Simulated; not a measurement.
**Br on Pd(111): change of the work function**

Aim: the work function of Pd(111) at several coverages of Br (fcc site), and the dipole that each adsorbate carries.

Method: plane-wave DFT, PBE, built-in PAW.

## Step 1: Starting point

The cell holds 4 atoms: 4 Pd. Its edges and angles: a = 2.751 Å, b = 2.751 Å, c = 24.738 Å, α = 90.0°, β = 90.0°, γ = 60.0°. Vacuum lies along c.

## Step 2: The clean slab

The bare slab comes first, as the zero from which every change is counted. The two lowest layers are held at bulk places and the upper ones relax. The dipole correction removes the false field that a one-sided slab makes across the periodic vacuum, so each face gets a flat vacuum level of its own.

The input, input.yaml:

```yaml
crystal:
  lattice:
    - [2.7506453788, 0.0, 0.0]
    - [1.3753226894, 2.3821287749, 0.0]
    - [0.0, 0.0, 24.7376776414]
  atoms:
    - { symbol: Pd, position: [0.0, 0.0, 0.3638174986] }
    - { symbol: Pd, position: [0.3333333333, 0.3333333333, 0.4546058329] }
    - { symbol: Pd, position: [0.6666666667, 0.6666666667, 0.5453941671] }
    - { symbol: Pd, position: [0.0, 0.0, 0.6361825014] }
kpoints:
  mp_grid: { grid: [12, 12, 1] }
hamiltonian:
  xc: pbe
scf:
  occupations: { method: fermi_dirac, width: 0.1 }
  convergence: { dr2_threshold: 1.0e-08 }
efield:
  axis: 3
  dipole_correction: true
  ramp_position: 0.97
  ramp_width: 0.06
relax:
  f_tol: 0.02
  max_steps: 60
  constraints: [{ sites: [0, 1] }]
output:
  write_potential: true
  write_density: true
  volumetric_format: npy
```

On the command line:

```console
$ dft run input.yaml --threads 4 --pin off --max-ram 6144MiB --backend cpu --events-out ev --progress --plain --runs-dir out
```

Numbers of over 12 decimals in the logs are rounded to 6 here.

What it wrote:

```text
Engine: dft, x86_64-unknown-linux-gnu
Pseudopotentials: kind: paw
Pseudopotential: Pd, paw, valence charge 18, recommended cutoff 420 eV (normal), Pd.paw
Functional definition: PBE
  parameter kappa = 0.804
  parameter beta = 0.066725
  exchange = pbe_x(kappa = kappa, mu = beta*pi^2/3)
  correlation = pbe_c(beta = beta)
Crystal: 4 atoms, lattice volume = 162.091 Å³
Basis set: ecut = 420 eV, 3173 PW (Γ), exchange–correlation on 40×40×360 points (8 copies of the dense FFT grid, shifted against one another)
Bands: 44, of which v1, the nominal top of the filled ones, is band 36 counted from 1 (35 counted from 0)
Symmetry: 6 space group operations
k-points: 19 of 144 (time reversal used)
Non-local potential: Pd, projectors of the file, l = 0: 2, l = 1: 2, l = 2: 2, l = 3: 1
PAW form: soft (Blöchl's): semilocal exchange-correlation on the pseudo side does not see the compensation charge
PAW one-centre angular grid: Pd, 590 points (default); XC on 64 Gauss nodes
Initial density: superposition of atomic densities (neutral atoms: chi_scale 0, normalization atom), corrected by the library's trained network
Initial wavefunctions: pseudopotential atomic-orbital guess
Functional: x = pbe(κ = 0.804, μ = 0.219515), c = pbe(β = 0.066725)
SCF iter   1: F=—  HF=-27890.455168 eV  |F-HF|=—  |Δ(HF+E_count)|=         —  Δρ=1.07e-2  dr2=1.28e0  ethr=1.77e-3  p=0.000 e·Å  D=2.93e-13 V/Å  ΔV_dip=-0.00 eV  dr2_dipole=3.97e-8  V_vac-E_F(+/−)=4.91/4.91 eV  ⟨swp⟩=8.8  Hψ=3801  notcnv=0  defer=5
efield: sawtooth ramp at fractional position 0.9700 (set: `efield.ramp_position`, or a place that a band, a saddle search or an elastic batch's reference lends), width 0.0600; the density the first Hamiltonian is built on has a dipole p = 0.000 e·Å; the dipole correction subtracts the counter field D = 2.93e-13 V/Å, which shifts the + side's vacuum level by -0.00 eV against the − side's; the planar-averaged density in the ramp window peaks in size at 1.0e-5 e/Å³
preconditioner: auto → LDOS  [metal: Δε(μ)=0.013 eV  Ē_g=7.392 eV  σ=0.100 eV  W_gap=0.03  n_scr=18 (ndim 8)  ℏωp=18.4 eV  f_vac=0.591  D(μ)=8.60/eV (n_scr^D=102)  β→1.0]
SCF iter   2: F=—  HF=-27890.433598 eV  |F-HF|=—  |Δ(HF+E_count)|=   2.16e-2  Δρ=7.31e-3  dr2=1.75e-1  ethr=1.77e-3  p=0.000 e·Å  D=1.46e-6 V/Å  ΔV_dip=-0.00 eV  dr2_dipole=8.39e-8  V_vac-E_F(+/−)=5.24/5.24 eV  ⟨swp⟩=2.3  Hψ=1056  notcnv=0  defer=19
SCF iter   3: F=—  HF=-27890.425877 eV  |F-HF|=—  |Δ(HF+E_count)|=   7.72e-3  Δρ=2.98e-3  dr2=1.13e-1  ethr=2.44e-4  p=-0.000 e·Å  D=-3.14e-6 V/Å  ΔV_dip=0.00 eV  dr2_dipole=6.90e-8  V_vac-E_F(+/−)=5.17/5.17 eV  ⟨swp⟩=2.2  Hψ=1106  notcnv=0  defer=23
SCF iter   4: F=—  HF=-27890.422754 eV  |F-HF|=—  |Δ(HF+E_count)|=   3.12e-3  Δρ=6.69e-4  dr2=1.33e-3  ethr=1.57e-4  p=-0.000 e·Å  D=-9.12e-6 V/Å  ΔV_dip=0.00 eV  dr2_dipole=1.19e-8  V_vac-E_F(+/−)=5.25/5.25 eV  ⟨swp⟩=1.6  Hψ=832  notcnv=0  defer=23
SCF iter   5: F=—  HF=-27890.423192 eV  |F-HF|=—  |Δ(HF+E_count)|=   4.38e-4  Δρ=1.74e-4  dr2=5.12e-5  ethr=1.85e-6  p=-0.000 e·Å  D=-1.21e-6 V/Å  ΔV_dip=0.00 eV  dr2_dipole=2.35e-10  V_vac-E_F(+/−)=5.25/5.25 eV  ⟨swp⟩=2.1  Hψ=1258  notcnv=0  defer=23
SCF iter   6: F=—  HF=-27890.423229 eV  |F-HF|=—  |Δ(HF+E_count)|=   3.69e-5  Δρ=4.92e-5  dr2=8.06e-6  ethr=7.11e-8  p=-0.000 e·Å  D=-9.68e-7 V/Å  ΔV_dip=0.00 eV  dr2_dipole=5.21e-11  V_vac-E_F(+/−)=5.24/5.24 eV  ⟨swp⟩=2.5  Hψ=1397  notcnv=0  defer=23
SCF iter   7: F=—  HF=-27890.423234 eV  |F-HF|=—  |Δ(HF+E_count)|=   4.89e-6  Δρ=1.81e-5  dr2=4.03e-7  ethr=1.12e-8  p=-0.000 e·Å  D=-6.47e-7 V/Å  ΔV_dip=0.00 eV  dr2_dipole=1.79e-12  V_vac-E_F(+/−)=5.24/5.24 eV  ⟨swp⟩=3.2  Hψ=1512  notcnv=0  defer=20
SCF iter   8: F=—  HF=-27890.423235 eV  |F-HF|=—  |Δ(HF+E_count)|=   1.67e-6  Δρ=6.07e-6  dr2=5.44e-8  ethr=5.59e-10  p=-0.000 e·Å  D=-2.94e-7 V/Å  ΔV_dip=0.00 eV  dr2_dipole=6.35e-14  V_vac-E_F(+/−)=5.24/5.24 eV  ⟨swp⟩=2.6  Hψ=1458  notcnv=0  defer=20
SCF iter   9: F=-27890.423236 eV  HF=-27890.423236 eV  |F-HF|=1.11e-8  |Δ(HF+E_count)|=   2.61e-7  Δρ=1.39e-6  dr2=5.24e-9  ethr=1.39e-11  p=-0.000 e·Å  D=-1.19e-7 V/Å  ΔV_dip=0.00 eV  dr2_dipole=8.38e-14  V_vac-E_F(+/−)=5.24/5.24 eV  ⟨swp⟩=9.9  Hψ=5854  notcnv=0
SCF 1 converged in 9 iterations: F = -27890.423236 eV  dr2 = 5.24e-9
  greatest PAW one-centre occupation: 0.999 electrons in one spin orbital (limit 2), on the Pd atom at site 3 (counted from 0), in its partial waves of l = 0
relax step   1: F+E_penalty+E_count = -27890.42323570 eV  Δ(F+E_penalty+E_count) = +0.000e0 eV  max|allowed force component| = 3.166e-1 eV/Å  Δτ_max = 0.0000 Å  (9 SCF iters, accepted)
Initial density: handed on by an earlier stage of this run
Initial wavefunctions: those handed on with the density
iter 1 solved again at ethr=2.12e-4 eV; its pass at ethr=3.10e-3 eV (dr2=1.53e-1 eV) is discarded
SCF iter   1: F=—  HF=-27890.473007 eV  |F-HF|=—  |Δ(HF+E_count)|=         —  Δρ=1.03e-2  dr2=1.69e-1  ethr=2.12e-4  p=-0.000 e·Å  D=-1.13e-6 V/Å  ΔV_dip=0.00 eV  dr2_dipole=2.24e-3  V_vac-E_F(+/−)=5.27/5.27 eV  ⟨swp⟩=1.9  Hψ=3276  notcnv=0  defer=23
efield: sawtooth ramp at fractional position 0.9700 (set: `efield.ramp_position`, or a place that a band, a saddle search or an elastic batch's reference lends), width 0.0600; the density the first Hamiltonian is built on has a dipole p = -0.000 e·Å; the dipole correction subtracts the counter field D = -1.13e-6 V/Å, which shifts the + side's vacuum level by +0.00 eV against the − side's; the planar-averaged density in the ramp window peaks in size at 5.9e-6 e/Å³
preconditioner: auto → LDOS  [metal: Δε(μ)=0.027 eV  Ē_g=7.480 eV  σ=0.100 eV  W_gap=0.07  n_scr=18 (ndim 8)  ℏωp=18.4 eV  f_vac=0.586  D(μ)=8.63/eV (n_scr^D=102)  β→1.0]
SCF iter   2: F=—  HF=-27890.485252 eV  |F-HF|=—  |Δ(HF+E_count)|=   1.22e-2  Δρ=8.04e-3  dr2=2.31e-1  ethr=2.12e-4  p=0.009 e·Å  D=1.02e-2 V/Å  ΔV_dip=-0.25 eV  dr2_dipole=2.06e-2  V_vac-E_F(+/−)=5.00/5.25 eV  ⟨swp⟩=3.1  Hψ=1628  notcnv=0  defer=23
SCF iter   3: F=—  HF=-27890.436918 eV  |F-HF|=—  |Δ(HF+E_count)|=   4.83e-2  Δρ=1.43e-3  dr2=7.38e-3  ethr=2.12e-4  p=-0.000 e·Å  D=-2.15e-5 V/Å  ΔV_dip=0.00 eV  dr2_dipole=1.42e-3  V_vac-E_F(+/−)=5.26/5.25 eV  ⟨swp⟩=2.2  Hψ=1432  notcnv=0  defer=23
SCF iter   4: F=—  HF=-27890.436361 eV  |F-HF|=—  |Δ(HF+E_count)|=   5.57e-4  Δρ=7.26e-4  dr2=1.35e-3  ethr=1.03e-5  p=-0.000 e·Å  D=-2.56e-4 V/Å  ΔV_dip=0.01 eV  dr2_dipole=1.69e-4  V_vac-E_F(+/−)=5.26/5.25 eV  ⟨swp⟩=2.6  Hψ=1517  notcnv=0  defer=23
[...]
SCF iter   9: F=—  HF=-27890.436094 eV  |F-HF|=—  |Δ(HF+E_count)|=   6.09e-6  Δρ=6.82e-6  dr2=2.01e-7  ethr=3.69e-9  p=-0.001 e·Å  D=-1.18e-3 V/Å  ΔV_dip=0.03 eV  dr2_dipole=1.62e-9  V_vac-E_F(+/−)=5.28/5.25 eV  ⟨swp⟩=1.6  Hψ=936  notcnv=0  defer=23
SCF iter  10: F=—  HF=-27890.436094 eV  |F-HF|=—  |Δ(HF+E_count)|=   1.41e-7  Δρ=2.36e-6  dr2=2.47e-8  ethr=2.80e-10  p=-0.001 e·Å  D=-1.18e-3 V/Å  ΔV_dip=0.03 eV  dr2_dipole=5.36e-10  V_vac-E_F(+/−)=5.28/5.25 eV  ⟨swp⟩=1.9  Hψ=1011  notcnv=0  defer=23
SCF iter  11: F=-27890.436094 eV  HF=-27890.436094 eV  |F-HF|=3.81e-9  |Δ(HF+E_count)|=   2.10e-8  Δρ=9.20e-7  dr2=4.40e-9  ethr=1.39e-11  p=-0.001 e·Å  D=-1.17e-3 V/Å  ΔV_dip=0.03 eV  dr2_dipole=6.12e-12  V_vac-E_F(+/−)=5.28/5.25 eV  ⟨swp⟩=9.1  Hψ=5450  notcnv=0
SCF 2 converged in 11 iterations: F = -27890.436094 eV  dr2 = 4.40e-9
  greatest PAW one-centre occupation: 0.999 electrons in one spin orbital (limit 2), on the Pd atom at site 0 (counted from 0), in its partial waves of l = 0
relax step   2: F+E_penalty+E_count = -27890.43609399 eV  Δ(F+E_penalty+E_count) = -1.286e-2 eV  max|allowed force component| = 1.195e-1 eV/Å  Δτ_max = 0.1491 Å  (11 SCF iters, accepted)
SCF iter   1: F=—  HF=-27890.441862 eV  |F-HF|=—  |Δ(HF+E_count)|=         —  Δρ=3.46e-3  dr2=5.32e-2  ethr=1.86e-4  p=-0.001 e·Å  D=-1.17e-3 V/Å  ΔV_dip=0.03 eV  dr2_dipole=1.25e-2  V_vac-E_F(+/−)=5.27/5.24 eV  ⟨swp⟩=3.7  Hψ=1882  notcnv=0  defer=23
efield: sawtooth ramp at fractional position 0.9700 (set: `efield.ramp_position`, or a place that a band, a saddle search or an elastic batch's reference lends), width 0.0600; the density the first Hamiltonian is built on has a dipole p = -0.001 e·Å; the dipole correction subtracts the counter field D = -1.17e-3 V/Å, which shifts the + side's vacuum level by +0.03 eV against the − side's; the planar-averaged density in the ramp window peaks in size at 4.1e-6 e/Å³
preconditioner: auto → LDOS  [metal: Δε(μ)=0.005 eV  Ē_g=7.445 eV  σ=0.100 eV  W_gap=0.01  n_scr=18 (ndim 8)  ℏωp=18.4 eV  f_vac=0.586  D(μ)=8.75/eV (n_scr^D=102)  β→1.0]
SCF iter   2: F=—  HF=-27890.442580 eV  |F-HF|=—  |Δ(HF+E_count)|=   7.18e-4  Δρ=2.46e-3  dr2=2.49e-2  ethr=7.39e-5  p=-0.004 e·Å  D=-4.16e-3 V/Å  ΔV_dip=0.10 eV  dr2_dipole=3.71e-3  V_vac-E_F(+/−)=5.35/5.25 eV  ⟨swp⟩=2.0  Hψ=1476  notcnv=0  defer=23
SCF iter   3: F=—  HF=-27890.438250 eV  |F-HF|=—  |Δ(HF+E_count)|=   4.33e-3  Δρ=5.40e-4  dr2=2.62e-3  ethr=3.45e-5  p=-0.001 e·Å  D=-7.90e-4 V/Å  ΔV_dip=0.02 eV  dr2_dipole=6.99e-4  V_vac-E_F(+/−)=5.27/5.25 eV  ⟨swp⟩=2.0  Hψ=1237  notcnv=0  defer=23
SCF iter   4: F=—  HF=-27890.438154 eV  |F-HF|=—  |Δ(HF+E_count)|=   9.57e-5  Δρ=2.67e-4  dr2=2.39e-4  ethr=3.64e-6  p=-0.001 e·Å  D=-8.37e-4 V/Å  ΔV_dip=0.02 eV  dr2_dipole=2.30e-5  V_vac-E_F(+/−)=5.27/5.25 eV  ⟨swp⟩=2.1  Hψ=1201  notcnv=0  defer=23
SCF iter   5: F=—  HF=-27890.438112 eV  |F-HF|=—  |Δ(HF+E_count)|=   4.21e-5  Δρ=6.91e-5  dr2=2.80e-5  ethr=3.32e-7  p=-0.001 e·Å  D=-7.61e-4 V/Å  ΔV_dip=0.02 eV  dr2_dipole=4.25e-6  V_vac-E_F(+/−)=5.27/5.25 eV  ⟨swp⟩=2.0  Hψ=1164  notcnv=0  defer=23
SCF iter   6: F=—  HF=-27890.438111 eV  |F-HF|=—  |Δ(HF+E_count)|=   1.17e-6  Δρ=3.89e-5  dr2=5.54e-6  ethr=3.89e-8  p=-0.001 e·Å  D=-7.43e-4 V/Å  ΔV_dip=0.02 eV  dr2_dipole=8.57e-8  V_vac-E_F(+/−)=5.27/5.25 eV  ⟨swp⟩=2.1  Hψ=1071  notcnv=0  defer=23
SCF iter   7: F=—  HF=-27890.438111 eV  |F-HF|=—  |Δ(HF+E_count)|=   2.82e-7  Δρ=2.05e-5  dr2=2.14e-6  ethr=7.69e-9  p=-0.001 e·Å  D=-7.64e-4 V/Å  ΔV_dip=0.02 eV  dr2_dipole=6.06e-14  V_vac-E_F(+/−)=5.27/5.25 eV  ⟨swp⟩=1.5  Hψ=905  notcnv=0  defer=23
SCF iter   8: F=—  HF=-27890.438111 eV  |F-HF|=—  |Δ(HF+E_count)|=   1.22e-7  Δρ=8.83e-6  dr2=3.84e-7  ethr=2.97e-9  p=-0.001 e·Å  D=-7.82e-4 V/Å  ΔV_dip=0.02 eV  dr2_dipole=7.54e-11  V_vac-E_F(+/−)=5.27/5.25 eV  ⟨swp⟩=1.6  Hψ=875  notcnv=0  defer=23
SCF iter   9: F=—  HF=-27890.438111 eV  |F-HF|=—  |Δ(HF+E_count)|=   1.20e-7  Δρ=2.88e-6  dr2=3.23e-8  ethr=5.34e-10  p=-0.001 e·Å  D=-7.82e-4 V/Å  ΔV_dip=0.02 eV  dr2_dipole=1.19e-10  V_vac-E_F(+/−)=5.27/5.25 eV  ⟨swp⟩=1.4  Hψ=891  notcnv=0  defer=23
SCF iter  10: F=-27890.438111 eV  HF=-27890.438111 eV  |F-HF|=9.07e-9  |Δ(HF+E_count)|=   6.30e-8  Δρ=1.12e-6  dr2=4.82e-9  ethr=1.39e-11  p=-0.001 e·Å  D=-7.77e-4 V/Å  ΔV_dip=0.02 eV  dr2_dipole=2.34e-11  V_vac-E_F(+/−)=5.27/5.25 eV  ⟨swp⟩=9.3  Hψ=5466  notcnv=0
SCF 3 converged in 10 iterations: F = -27890.438111 eV  dr2 = 4.82e-9
relax step   3: F+E_penalty+E_count = -27890.43811104 eV  Δ(F+E_penalty+E_count) = -2.017e-3 eV  max|allowed force component| = 1.002e-2 eV/Å  Δτ_max = 0.0431 Å  (10 SCF iters, accepted)
NSCF: frozen V_eff on 19 k-points
the band table was solved once a step of the walk had ended and its energy, with any forces and stress, was formed, with the checks that follow a solve (4651 applications of the Hamiltonian). They found nothing against the state; the energy, forces and stress were not computed again (output.eigenvalues in the input reference)
WARN: The input density's exchange-correlation potential varies sharply where the density is thin. Do not read a vacuum level from v_tot or v_xc, or from such a field of the output density. On a cell that repeats whose density bears no net charge and no dipole along the vacuum's axis use v_es (v_loc + v_h of the components); under efield.dipole_correction with no amplitude use v_es + v_field, which holds any external [...]
SCF converged after 10 iterations
Free energy (F): -27890.438111 eV
Harris-Foulkes:  -27890.438111 eV  (|F-HF|=9.07e-9)
Internal energy: -27890.160758 eV  (E = F + TS)
E sigma→0 (E₀):  -27890.299434 eV
Entropy (-TS):   -0.277353 eV (-69.338 meV/atom)
Fermi energy:    3.865219 eV
Dipole field:    D = -0.000784 V/Å  (p = -0.000703 e·Å, saw-weighted, corrected)
Work function:   Φ+ = 5.2682 eV   Φ− = 5.2488 eV
Levels:          The Fermi level and band energies are counted from a zero that moves with the ramp; work functions are not
--- Per-component energies (eV) ---
  E_band       = -1676.700698
  E_kinetic    = 2053.458325
  E_local      = -127765.330000  (includes V_loc(G=0)·N_el)
  E_nonlocal   = 869.748792
  E_hartree    = 62664.015471
  E_xc         = -672.789627
  E_vxc        = -843.766960  (∫ρ·V_xc dr)
  E_paw        = -15001.631603  (= ΣΔE_a)
  E_vpaw       = -1318.850886  (= ΣTr[D̂ρ^β])
  E_aug_tail   = 0.000881  (compensation charges beyond the density's cutoff)
  E_efield     = 0.000000  (sawtooth field / dipole correction)
  E_vefield    = 0.002175  (∫n·V_field dr)
  E_ewald      = 49962.367003
  E_smearing   = -0.277353  (= −TS)
  E_closure    = 0.000000  (closes the sum)
  Σ components = -27890.438111   (vs F -27890.438111, Δ=0.00e0)
--- Forces (eV/Å), atoms counted from 1 ---
  atom   1  Pd    -0.00000000    -0.00000000    -0.31322265
  atom   2  Pd     0.00000000    -0.00000000     0.30972269
  atom   3  Pd    -0.00000000     0.00000000    -0.00649879
  atom   4  Pd    -0.00000000     0.00000000     0.01001686
  max |Σ_I F_I| component: 1.81e-5 eV/Å
--- Band table (eV; the first three rows and the last of 19) ---
  k-point 0: bands = [... 32 lower, 2.6989, 2.9476, 2.9476, 3.4679, 3.4679, 3.7710, 3.7710, 4.2819, ... 4 higher]
  k-point 1: bands = [... 32 lower, 2.6192, 2.9508, 2.9602, 3.1225, 3.4642, 3.5262, 3.7785, 4.8762, ... 4 higher]
  k-point 2: bands = [... 32 lower, 2.5130, 2.5291, 2.9094, 2.9320, 3.4494, 3.7948, 4.0102, 5.8227, ... 4 higher]
  k-point 18: bands = [... 32 lower, 3.3435, 3.5770, 3.6104, 3.6222, 10.1875, 10.3728, 10.3815, 11.0947, ... 4 higher]
--- Relaxed structure (3 steps of the walk, 3 accepted, 0 SCFs on fresh bases) ---
  F+E_penalty+E_count = -27890.43811104 eV   max|allowed force component| = 1.002e-2 eV/Å
  atoms:
    - { symbol: Pd, position: [0.0, 0.0, 0.3638174986] }
    - { symbol: Pd, position: [0.333333, 0.333333, 0.454606] }
    - { symbol: Pd, position: [0.666667, 0.666667, 0.547339] }
    - { symbol: Pd, position: [0, 0, 0.640465] }
```

Elapsed: 6.7 s, on 4 threads of Intel Xeon Platinum 8488C (Sapphire Rapids), shared host; peak memory 0.53 GiB; 25 s of CPU time.

Step by step:

```csv
step,energy less that of the first step (eV),largest force component (eV/Å)
1,0.0000,0.3166
2,-0.0129,0.1195
3,-0.0149,0.0100
```

The run keeps the 6 symmetry operations that it works with, so distortions that break them were not tested.

The atoms that moved most (Å):

```csv
atom,dx,dy,dz,length
Pd4,0.000,0.000,0.106,0.106
Pd3,0.000,0.000,0.048,0.048
```

Final coordinates:

```cif
data_structure
_symmetry_space_group_name_H-M 'P 1'
_symmetry_Int_Tables_number 1
_cell_length_a 2.7506
_cell_length_b 2.7506
_cell_length_c 24.7377
_cell_angle_alpha 90.000
_cell_angle_beta 90.000
_cell_angle_gamma 60.000
_cell_volume 162.09
loop_
_atom_site_label
_atom_site_type_symbol
_atom_site_fract_x
_atom_site_fract_y
_atom_site_fract_z
_atom_site_occupancy
Pd1 Pd 0.00000 0.00000 0.36382 1
Pd2 Pd 0.33333 0.33333 0.45461 1
Pd3 Pd 0.66667 0.66667 0.54734 1
Pd4 Pd 0.00000 0.00000 0.64047 1
```

Numbers from this step:

* energy at zero smearing: -27890.2994 eV
* work function, upper face: 5.268 eV
* dipole along the normal: -7.03e-4 e·Å

Running mean over 2.246 Å of the planar mean; the ramp of the sawtooth is left out. Table of electron's electrostatic potential energy less the Fermi level by z:

```csv
z (Å),electron's electrostatic potential energy less the Fermi level (eV)
3.5,5.25
4.0,5.25
4.5,5.25
5.0,5.25
5.5,5.23
6.0,5.19
6.5,5.04
7.0,4.40
7.5,1.79
8.0,-3.11
8.5,-7.03
9.0,-8.25
9.5,-8.43
10.0,-8.48
10.5,-8.52
11.0,-8.56
11.5,-8.51
12.0,-8.24
12.5,-8.12
13.0,-8.35
13.5,-8.50
14.0,-8.28
14.5,-7.92
15.0,-7.94
15.5,-8.20
16.0,-8.01
16.5,-6.08
17.0,-1.45
17.5,2.94
18.0,4.73
18.5,5.13
19.0,5.23
19.5,5.26
20.0,5.27
20.5,5.27
21.0,5.27
21.5,5.27
```

The relaxation took 3 steps and lowered the energy by 0.015 eV; the largest force on the free atoms ends at 0.010 eV/Å.

The work function of the upper face is 5.27 eV.

(Continued in part 2 of 3.)

[Logs are printed without paths, hosts, clocks, repeated set-up lines and the standing remarks that a program may print on its own settings, such as how far it seeks lower states.]

[Hosts, paths, dates, database ids (printed as entryN), source tags and the programs' standing remarks are cut or masked in the printed files.]

[Maps of the electrostatic potential energy from the program leave out the sawtooth potential of an applied field or a dipole correction, so their vacuum need not be flat; planar profiles and work functions include it.]
